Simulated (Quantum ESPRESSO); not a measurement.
# Si (4H polytype, cell built by hand): band edges, effective masses and transport, part 5 of 7

Aim: where do the bands of Si (4H polytype, cell built by hand) have their extrema, how heavy are electrons and holes, and what Seebeck coefficient follows?

Quantum ESPRESSO 7.5; DFT PBEsol, scalar-relativistic, plane waves, GBRV ultrasoft pseudopotentials.

So far, gap on the ground-state mesh (eV): step 2 (a first look on a coarse mesh) 0.426; step 3 (relaxing the structure) 0.450. The relaxed cell has a = 3.832, c = 12.587 Å (conventional setting).

This is not the structure that Si takes at ambient pressure and room temperature (diamond type); it is a model or a phase of other conditions.

## Step 6: Bands along a path

Eigenvalues along a path through the zone show the dispersion between the points of the mesh.

A path through the symmetry points, for the eye.

File bands.in:

```
 &control
  verbosity = 'high'
    calculation='bands',
    prefix='x',
    outdir='./tmp',
    pseudo_dir='./pseudo',
 /
 &system
  nbnd = 30
    ibrav=0,
    nat=8,
    ntyp=1,
    ecutwfc=40.0,
    ecutrho=240.0,
    occupations='fixed',
 /
 &electrons
  diago_full_acc = .true.
  diago_thr_init = 1.0d-9
    conv_thr=1.0d-12,
    mixing_beta=0.7,
    electron_maxstep=100,
 /
ATOMIC_SPECIES
 Si     28.0850  Si.upf
CELL_PARAMETERS angstrom
     3.831985191    0.000000000    0.000000000
    -1.915992595    3.318596522    0.000000000
     0.000000000    0.000000000   12.587338741
ATOMIC_POSITIONS crystal
 Si     0.666666667   0.333333333   0.655915678
 Si     0.000000000   0.000000000   0.906746421
 Si     0.333333333   0.666666667   0.155915678
 Si     0.000000000   0.000000000   0.406746421
 Si     0.666666667   0.333333333   0.844084322
 Si     0.000000000   0.000000000   0.093253579
 Si     0.333333333   0.666666667   0.344084322
 Si     0.000000000   0.000000000   0.593253579
K_POINTS crystal
 75
   0.000000000  0.000000000  0.000000000 1
   0.062500000  0.000000000  0.000000000 1
   0.125000000  0.000000000  0.000000000 1
   0.187500000  0.000000000  0.000000000 1
   0.250000000  0.000000000  0.000000000 1
   0.312500000  0.000000000  0.000000000 1
   0.375000000  0.000000000  0.000000000 1
   0.437500000  0.000000000  0.000000000 1
      [... 67 more points cut here ...]
```

Launch:

```
$ OMP_NUM_THREADS=1 mpirun -n 4 pw.x -nk 4 -in bands.in > bands.out
```

The program printed:

```text
[banner, memory and clock lines left out]
Program PWSCF v.7.5

     Atomic positions and unit cell read from directory:
     ./tmp/x.save/

     Message from routine setup:
     using ibrav=0 with symmetry is DISCOURAGED, use correct ibrav instead

     G-vector sticks info

     bravais-lattice index     =            0
     lattice parameter (alat)  =       7.2414  a.u.
     unit-cell volume          =    1080.2115 (a.u.)^3
     number of atoms/cell      =            8
     number of atomic types    =            1
     number of electrons       =        32.00
     number of Kohn-Sham states=           30
     kinetic-energy cutoff     =      40.0000  Ry
     charge density cutoff     =     240.0000  Ry
     Exchange-correlation= SLA  PW   PSX  PSC
                           (   1   4  10   8   0   0   0)

     celldm(1)=   7.241403  celldm(2)=   0.000000  celldm(3)=   0.000000
     celldm(4)=   0.000000  celldm(5)=   0.000000  celldm(6)=   0.000000

     crystal axes: (cart. coord. in units of alat)
               a(1) = (   1.000000   0.000000   0.000000 )
               a(2) = (  -0.500000   0.866025   0.000000 )
               a(3) = (   0.000000   0.000000   3.284809 )

     reciprocal axes: (cart. coord. in units 2 pi/alat)
               b(1) = (  1.000000  0.577350 -0.000000 )
               b(2) = (  0.000000  1.154701  0.000000 )
               b(3) = (  0.000000 -0.000000  0.304432 )

     PseudoPot. # 1 for Si read from file:
     ./pseudo/Si.upf
     Pseudo is Ultrasoft + core correction, Zval =  4.0
     Using radial grid of  899 points,  6 beta functions with:
                l(1) =   0
                l(2) =   0
                l(3) =   1
                l(4) =   1
                l(5) =   2
                l(6) =   2
     Q(r) pseudized with  8 coefficients,  rinner =    0.900   0.900   0.900
                                                       0.900   0.900

     atomic species   valence    mass     pseudopotential
     Si                4.00    28.08500     Si( 1.00)

     24 Sym. Ops., with inversion, found (12 have fractional translation)

   Cartesian axes

     site n.     atom                  positions (alat units)
         1        Si     tau(   1) = (   0.5000000   0.2886751   2.1545576  )
         2        Si     tau(   2) = (   0.0000000   0.0000000   2.9784886  )
         3        Si     tau(   3) = (  -0.0000000   0.5773503   0.5121532  )
         4        Si     tau(   4) = (   0.0000000   0.0000000   1.3360842  )
         5        Si     tau(   5) = (   0.5000000   0.2886751   2.7726556  )
         6        Si     tau(   6) = (   0.0000000   0.0000000   0.3063202  )
         7        Si     tau(   7) = (  -0.0000000   0.5773503   1.1302512  )
         8        Si     tau(   8) = (   0.0000000   0.0000000   1.9487246  )

   Crystallographic axes

     site n.     atom                  positions (cryst. coord.)
         1        Si     tau(   1) = (  0.6666667  0.3333333  0.6559157  )
         2        Si     tau(   2) = (  0.0000000  0.0000000  0.9067464  )
         3        Si     tau(   3) = (  0.3333333  0.6666667  0.1559157  )
         4        Si     tau(   4) = (  0.0000000  0.0000000  0.4067464  )
         5        Si     tau(   5) = (  0.6666667  0.3333333  0.8440843  )
         6        Si     tau(   6) = (  0.0000000  0.0000000  0.0932536  )
         7        Si     tau(   7) = (  0.3333333  0.6666667  0.3440843  )
         8        Si     tau(   8) = (  0.0000000  0.0000000  0.5932536  )

     number of k points=    75
                       cart. coord. in units 2pi/alat
        k(    1) = (   0.0000000   0.0000000   0.0000000), wk =   0.0266667
        k(    2) = (   0.0625000   0.0360844   0.0000000), wk =   0.0266667
        k(    3) = (   0.1250000   0.0721688   0.0000000), wk =   0.0266667
        k(    4) = (   0.1875000   0.1082532   0.0000000), wk =   0.0266667
        k(    5) = (   0.2500000   0.1443376   0.0000000), wk =   0.0266667
        k(    6) = (   0.3125000   0.1804220   0.0000000), wk =   0.0266667
        [...]

                       cryst. coord.
        k(    1) = (   0.0000000   0.0000000   0.0000000), wk =   0.0266667
        k(    2) = (   0.0625000   0.0000000   0.0000000), wk =   0.0266667
        k(    3) = (   0.1250000   0.0000000   0.0000000), wk =   0.0266667
        k(    4) = (   0.1875000  -0.0000000   0.0000000), wk =   0.0266667
        k(    5) = (   0.2500000   0.0000000   0.0000000), wk =   0.0266667
        k(    6) = (   0.3125000   0.0000000   0.0000000), wk =   0.0266667
        [...]

     Dense  grid:    67839 G-vectors     FFT dimensions: (  36,  36, 120)

     Smooth grid:    36905 G-vectors     FFT dimensions: (  30,  30,  96)

     Dynamical RAM for                 wfc:       2.11 MB

     Dynamical RAM for     wfc (w. buffer):       2.11 MB

     Dynamical RAM for           str. fact:       1.04 MB

     Dynamical RAM for           local pot:       0.00 MB

     Dynamical RAM for          nlocal pot:      10.14 MB

     Dynamical RAM for                qrad:       1.24 MB

     Dynamical RAM for          rho,v,vnew:       6.66 MB

     Dynamical RAM for           G-vectors:       4.16 MB

     Dynamical RAM for          h,s,v(r/c):       0.16 MB

     Dynamical RAM for          <psi|beta>:       0.07 MB

     Dynamical RAM for                 psi:       4.23 MB

     Dynamical RAM for                hpsi:       4.23 MB

     Dynamical RAM for                spsi:       4.23 MB

     Dynamical RAM for      wfcinit/wfcrot:       4.25 MB

     Dynamical RAM for           addusdens:      50.98 MB

     The potential is recalculated from file :
     ./tmp/x.save/charge-density

     Starting wfcs are   32 randomized atomic wfcs

     Band Structure Calculation
     Davidson diagonalization with overlap

     Computing kpt #:     1  of    19 on this pool

     Computing kpt #:     2  of    19 on this pool

     Computing kpt #:     3  of    19 on this pool

     Computing kpt #:     4  of    19 on this pool

     Computing kpt #:     5  of    19 on this pool

     Computing kpt #:     6  of    19 on this pool

     Computing kpt #:     7  of    19 on this pool

     Computing kpt #:     8  of    19 on this pool

     Computing kpt #:     9  of    19 on this pool

     Computing kpt #:    10  of    19 on this pool

     Computing kpt #:    11  of    19 on this pool

     Computing kpt #:    12  of    19 on this pool

     Computing kpt #:    13  of    19 on this pool

     Computing kpt #:    14  of    19 on this pool

     Computing kpt #:    15  of    19 on this pool

     Computing kpt #:    16  of    19 on this pool

     Computing kpt #:    17  of    19 on this pool

     Computing kpt #:    18  of    19 on this pool

     Computing kpt #:    19  of    19 on this pool

     ethr =  1.00E-09,  avg # of iterations = 40.7

     End of band structure calculation

          k = 0.0000 0.0000 0.0000 (  4673 PWs)   bands (ev):

    -5.8479  -5.0557  -5.0418  -3.5162  -0.8696   2.1560   2.1858   4.9030
     4.9030   5.3576   5.3576   5.5026   5.5026   6.1060   6.2680   6.2680
     7.4836   7.9527   8.3438   8.5257   8.5257   8.7246   9.0997   9.0997
     9.6318   9.8506   9.8506   9.9672   9.9672  12.7541

          k = 0.0625 0.0361 0.0000 (  4639 PWs)   bands (ev):

    -5.8021  -5.0102  -4.9966  -3.4700  -0.8441   2.1617   2.1917   4.4711
     4.7896   4.9804   5.1298   5.2818   5.3958   5.9011   6.0343   6.2026
     7.8282   8.2009   8.6165   8.6396   8.6426   8.7739   9.0770   9.2968
     9.6183   9.9131   9.9838  10.0767  10.2382  12.0488

          k = 0.1250 0.0722 0.0000 (  4605 PWs)   bands (ev):

    -5.6653  -4.8746  -4.8620  -3.3320  -0.7755   2.1496   2.1766   3.6195
     4.2298   4.3778   4.5200   5.0743   5.0960   5.1373   5.8273   6.0178
     7.9684   8.2987   8.7600   8.9530   8.9588   9.3313   9.4111   9.4623
     9.8064  10.1608  10.2582  10.8084  10.9197  11.0454

          k = 0.1875 0.1083 0.0000 (  4617 PWs)   bands (ev):

    -5.4395  -4.6512  -4.6404  -3.1043  -0.6930   1.9828   1.9957   2.7622
     3.5657   3.6628   4.2009   4.2058   4.7991   4.8271   5.5008   5.7639
     7.6599   8.2016   8.4268   9.0786   9.2749   9.3093   9.8088  10.2277
    10.4955  10.5582  10.6831  10.8135  11.5562  11.6372

     [... levels at further points cut ...]
          k = 0.3333 0.5774 0.0000 (  4581 PWs)   bands (ev):

    -2.7015  -2.5223  -2.5223  -2.4046  -1.0463  -0.6831  -0.6831  -0.1738
     1.4053   1.4053   2.4784   2.4784   2.7624   3.5752   3.5752   4.4067
     7.9594   8.3804   8.3804   8.7050   8.7050  11.8161  11.8161  11.8821
    12.0210  12.1431  12.3452  12.4739  12.4739  12.9233

     XML data file, pseudopotentials, collected wavefunctions
```

Elapsed: 49 s, on 4 MPI ranks of Arm Neoverse V1, shared host; peak memory 0.1 GiB; 3.2 min of CPU time.

Electronic bands along the path, in eV, zero at the Fermi or highest occupied level of the dense run; v1 is the highest filled band, c1 the lowest empty one:

| point | v4 | v3 | v2 | v1 | c1 | c2 | c3 | c4 |
| --- | --- | --- | --- | --- | --- | --- | --- | --- |
| Γ | -0.77 | -0.16 | 0.00 | 0.00 | 1.22 | 1.69 | 2.08 | 2.26 |
| halfway | -1.75 | -1.74 | -1.17 | -0.77 | 1.05 | 1.75 | 1.76 | 2.55 |
| M | -2.32 | -2.24 | -1.73 | -1.32 | 0.45 | 0.66 | 1.02 | 1.33 |
| halfway | -2.89 | -2.64 | -2.00 | -2.00 | 1.13 | 1.65 | 2.19 | 2.48 |
| K | -3.51 | -2.69 | -2.69 | -1.86 | 1.69 | 2.11 | 2.11 | 2.44 |
| halfway | -2.62 | -2.21 | -1.72 | -1.17 | 1.85 | 2.70 | 2.75 | 3.18 |
| Γ | -0.77 | -0.16 | 0.00 | 0.00 | 1.22 | 1.69 | 2.08 | 2.26 |
| halfway | -0.57 | -0.57 | -0.09 | -0.09 | 1.25 | 1.55 | 2.25 | 2.36 |
| A | -0.31 | -0.31 | -0.31 | -0.31 | 1.37 | 1.37 | 2.51 | 2.51 |
| halfway | -1.47 | -1.47 | -1.12 | -1.12 | 1.04 | 1.04 | 2.17 | 2.17 |
| L | -2.52 | -2.52 | -1.68 | -1.68 | 0.65 | 0.65 | 1.86 | 1.86 |
| halfway | -3.01 | -3.01 | -2.10 | -2.10 | 1.67 | 1.67 | 2.47 | 2.47 |
| H | -2.74 | -2.74 | -2.40 | -2.40 | 1.17 | 1.17 | 3.08 | 3.08 |
| halfway | -2.15 | -2.15 | -1.28 | -1.28 | 1.97 | 1.97 | 2.65 | 2.65 |
| A | -0.31 | -0.31 | -0.31 | -0.31 | 1.37 | 1.37 | 2.51 | 2.51 |
| jump to L | -2.52 | -2.52 | -1.68 | -1.68 | 0.65 | 0.65 | 1.86 | 1.86 |
| halfway | -2.47 | -2.03 | -2.01 | -1.42 | 0.50 | 0.82 | 1.23 | 1.42 |
| M | -2.32 | -2.24 | -1.73 | -1.32 | 0.45 | 0.66 | 1.02 | 1.33 |
| jump to H | -2.74 | -2.74 | -2.40 | -2.40 | 1.17 | 1.17 | 3.08 | 3.08 |
| halfway | -3.28 | -2.54 | -2.54 | -2.15 | 1.47 | 1.47 | 2.10 | 3.35 |
| K | -3.51 | -2.69 | -2.69 | -1.86 | 1.69 | 2.11 | 2.11 | 2.44 |

The path shows an indirect gap of 0.45 eV (valence top at Γ, conduction bottom at M). The least direct gap is 1.22 eV.

## Step 7: Search between mesh points

An extremum need not lie on a mesh point. Small steps around each candidate give slope and curvature, and a Newton step moves towards the true extremum.

bands.in: that of step 6 with these lines changed.

```diff
@@ -39,11 +39,21 @@
 K_POINTS crystal
- 75
-   0.000000000  0.000000000  0.000000000 1
-   0.062500000  0.000000000  0.000000000 1
-   0.125000000  0.000000000  0.000000000 1
-   0.187500000  0.000000000  0.000000000 1
-   0.250000000  0.000000000  0.000000000 1
-   0.312500000  0.000000000  0.000000000 1
-   0.375000000  0.000000000  0.000000000 1
-   0.437500000  0.000000000  0.000000000 1
-      [... 67 more points cut here ...]
+ 19
+   0.000000000  0.444444444  0.000000000 1
+   0.032075015  0.428406937  0.000000000 1
+   0.000000000  0.472222222  0.000000000 1
+   0.000000000  0.444444444  0.105360292 1
+   0.022680461  0.452746069  0.000000000 1
+   0.022680461  0.413462359  0.000000000 1
+   0.022680461  0.433104214  0.074500977 1
+   0.022680461  0.433104214 -0.074500977 1
+   0.000000000  0.464086300  0.074500977 1
+   0.000000000  0.464086300 -0.074500977 1
+  -0.032075015  0.460481952  0.000000000 1
+   0.000000000  0.416666667  0.000000000 1
+   0.000000000  0.444444444 -0.105360292 1
+  -0.022680461  0.436142820  0.000000000 1
+  -0.022680461  0.475426530  0.000000000 1
+  -0.022680461  0.455784675 -0.074500977 1
+  -0.022680461  0.455784675  0.074500977 1
+   0.000000000  0.424802589 -0.074500977 1
+   0.000000000  0.424802589  0.074500977 1
```

The program printed:

```text
[banner, memory and clock lines left out]
Program PWSCF v.7.5

     Atomic positions and unit cell read from directory:
     ./tmp/x.save/

     Message from routine setup:
     using ibrav=0 with symmetry is DISCOURAGED, use correct ibrav instead

     G-vector sticks info

     bravais-lattice index     =            0
     lattice parameter (alat)  =       7.2414  a.u.
     unit-cell volume          =    1080.2115 (a.u.)^3
     number of atoms/cell      =            8
     number of atomic types    =            1
     number of electrons       =        32.00
     number of Kohn-Sham states=           30
     kinetic-energy cutoff     =      40.0000  Ry
     charge density cutoff     =     240.0000  Ry
     Exchange-correlation= SLA  PW   PSX  PSC
                           (   1   4  10   8   0   0   0)

     celldm(1)=   7.241403  celldm(2)=   0.000000  celldm(3)=   0.000000
     celldm(4)=   0.000000  celldm(5)=   0.000000  celldm(6)=   0.000000

     crystal axes: (cart. coord. in units of alat)
               a(1) = (   1.000000   0.000000   0.000000 )
               a(2) = (  -0.500000   0.866025   0.000000 )
               a(3) = (   0.000000   0.000000   3.284809 )

     reciprocal axes: (cart. coord. in units 2 pi/alat)
               b(1) = (  1.000000  0.577350 -0.000000 )
               b(2) = (  0.000000  1.154701  0.000000 )
               b(3) = (  0.000000 -0.000000  0.304432 )

     PseudoPot. # 1 for Si read from file:
     ./pseudo/Si.upf
     Pseudo is Ultrasoft + core correction, Zval =  4.0
     Using radial grid of  899 points,  6 beta functions with:
                l(1) =   0
                l(2) =   0
                l(3) =   1
                l(4) =   1
                l(5) =   2
                l(6) =   2
     Q(r) pseudized with  8 coefficients,  rinner =    0.900   0.900   0.900
                                                       0.900   0.900

     atomic species   valence    mass     pseudopotential
     Si                4.00    28.08500     Si( 1.00)

     24 Sym. Ops., with inversion, found (12 have fractional translation)

   Cartesian axes

     site n.     atom                  positions (alat units)
         1        Si     tau(   1) = (   0.5000000   0.2886751   2.1545576  )
         2        Si     tau(   2) = (   0.0000000   0.0000000   2.9784886  )
         3        Si     tau(   3) = (  -0.0000000   0.5773503   0.5121532  )
         4        Si     tau(   4) = (   0.0000000   0.0000000   1.3360842  )
         5        Si     tau(   5) = (   0.5000000   0.2886751   2.7726556  )
         6        Si     tau(   6) = (   0.0000000   0.0000000   0.3063202  )
         7        Si     tau(   7) = (  -0.0000000   0.5773503   1.1302512  )
         8        Si     tau(   8) = (   0.0000000   0.0000000   1.9487246  )

   Crystallographic axes

     site n.     atom                  positions (cryst. coord.)
         1        Si     tau(   1) = (  0.6666667  0.3333333  0.6559157  )
         2        Si     tau(   2) = (  0.0000000  0.0000000  0.9067464  )
         3        Si     tau(   3) = (  0.3333333  0.6666667  0.1559157  )
         4        Si     tau(   4) = (  0.0000000  0.0000000  0.4067464  )
         5        Si     tau(   5) = (  0.6666667  0.3333333  0.8440843  )
         6        Si     tau(   6) = (  0.0000000  0.0000000  0.0932536  )
         7        Si     tau(   7) = (  0.3333333  0.6666667  0.3440843  )
         8        Si     tau(   8) = (  0.0000000  0.0000000  0.5932536  )

     number of k points=    19
                       cart. coord. in units 2pi/alat
        k(    1) = (   0.0000000   0.5132002   0.0000000), wk =   0.1052632
        k(    2) = (   0.0320750   0.5132002   0.0000000), wk =   0.1052632
        k(    3) = (   0.0000000   0.5452753   0.0000000), wk =   0.1052632
        k(    4) = (   0.0000000   0.5132002   0.0320750), wk =   0.1052632
        k(    5) = (   0.0226805   0.5358807   0.0000000), wk =   0.1052632
        k(    6) = (   0.0226805   0.4905198   0.0000000), wk =   0.1052632
        [...]

                       cryst. coord.
        k(    1) = (   0.0000000   0.4444444   0.0000000), wk =   0.1052632
        k(    2) = (   0.0320750   0.4284069   0.0000000), wk =   0.1052632
        k(    3) = (   0.0000000   0.4722222   0.0000000), wk =   0.1052632
        k(    4) = (   0.0000000   0.4444444   0.1053603), wk =   0.1052632
        k(    5) = (   0.0226805   0.4527461   0.0000000), wk =   0.1052632
        k(    6) = (   0.0226805   0.4134624   0.0000000), wk =   0.1052632
        [...]

     Dense  grid:    67839 G-vectors     FFT dimensions: (  36,  36, 120)

     Smooth grid:    36905 G-vectors     FFT dimensions: (  30,  30,  96)

     Dynamical RAM for                 wfc:       2.11 MB

     Dynamical RAM for     wfc (w. buffer):       2.11 MB

     Dynamical RAM for           str. fact:       1.04 MB

     Dynamical RAM for           local pot:       0.00 MB

     Dynamical RAM for          nlocal pot:      10.14 MB

     Dynamical RAM for                qrad:       1.24 MB

     Dynamical RAM for          rho,v,vnew:       6.66 MB

     Dynamical RAM for           G-vectors:       4.16 MB

     Dynamical RAM for          h,s,v(r/c):       0.16 MB

     Dynamical RAM for          <psi|beta>:       0.07 MB

     Dynamical RAM for                 psi:       4.23 MB

     Dynamical RAM for                hpsi:       4.23 MB

     Dynamical RAM for                spsi:       4.23 MB

     Dynamical RAM for      wfcinit/wfcrot:       4.25 MB

     Dynamical RAM for           addusdens:      50.98 MB

     The potential is recalculated from file :
     ./tmp/x.save/charge-density

     Starting wfcs are   32 randomized atomic wfcs

     Band Structure Calculation
     Davidson diagonalization with overlap

     Computing kpt #:     1  of     5 on this pool

     Computing kpt #:     2  of     5 on this pool

     Computing kpt #:     3  of     5 on this pool

     Computing kpt #:     4  of     5 on this pool

     Computing kpt #:     5  of     5 on this pool

     ethr =  1.00E-09,  avg # of iterations = 40.4

     End of band structure calculation

          k = 0.0000 0.5132 0.0000 (  4608 PWs)   bands (ev):

    -3.7931  -3.1879  -3.0885  -1.7283  -1.6114  -0.8323  -0.3211   0.4143
     1.9077   2.7843   3.3249   3.9662   3.9701   3.9764   4.5136   4.9781
     6.7176   7.0757   7.3132   7.7008   7.7658   9.1009   9.4675  10.5934
    10.9572  11.4172  11.9649  12.0006  12.0248  14.2808

          k = 0.0321 0.5132 0.0000 (  4611 PWs)   bands (ev):

    -3.7844  -3.1797  -3.0807  -1.7300  -1.6019  -0.8298  -0.3207   0.4139
     1.9130   2.7710   3.2628   3.8426   3.9245   4.0419   4.5070   4.8983
     6.8036   7.1267   7.3712   7.7797   7.8197   9.1597   9.4047  10.6457
    10.9369  11.2877  11.7574  12.1405  12.2036  14.2418

          k = 0.0000 0.5453 0.0000 (  4606 PWs)   bands (ev):

    -3.6429  -3.1246  -2.9694  -1.8299  -1.5661  -1.0071  -0.2862   0.1258
     2.0310   2.6428   3.3015   3.9431   3.9538   4.0101   4.5317   4.9562
     6.7156   6.9706   7.2939   7.6229   7.7301   9.0567   9.4550  10.5945
    11.1936  11.3672  11.7049  12.0016  12.0276  14.3201

          k = 0.0000 0.5132 0.0321 (  4617 PWs)   bands (ev):

    -3.7854  -3.2715  -2.9950  -1.8374  -1.5094  -0.8355  -0.3189   0.3833
     1.9480   2.8085   3.3325   3.8493   3.9123   4.1017   4.4887   4.9590
     6.7233   7.0805   7.4153   7.5840   7.9217   9.0575   9.5041  10.2858
    10.9663  11.4604  11.5808  12.2403  12.4655  14.3554

     [... levels at further points cut ...]
          k = 0.0000 0.4905 0.0227 (  4614 PWs)   bands (ev):

    -3.9220  -3.3359  -3.1294  -1.7720  -1.5321  -0.6718  -0.2540   0.6234
     1.8375   2.9017   3.3546   3.8990   3.9094   4.0880   4.4995   4.9927
     6.7320   7.1540   7.4070   7.6789   7.9278   9.1290   9.4990  10.3451
    10.9881  11.4087  11.7040  12.2808  12.3230  14.2561

     XML data file, pseudopotentials, collected wavefunctions
```

The job ended after 12 s (4 MPI ranks; peak memory 0.1 GiB; 48 s of CPU time).

(Part 5 of 7 ends here.)

[Launcher and loader lines and one remark on files are left out of these logs.]

[Logs are printed without paths, hosts, clocks, repeated set-up lines and the standing remarks that a program may print on its own settings, such as how far it seeks lower states.]

[Hosts, paths, dates, database ids (printed as entryN), source tags and the programs' standing remarks are cut or masked in the printed files.]
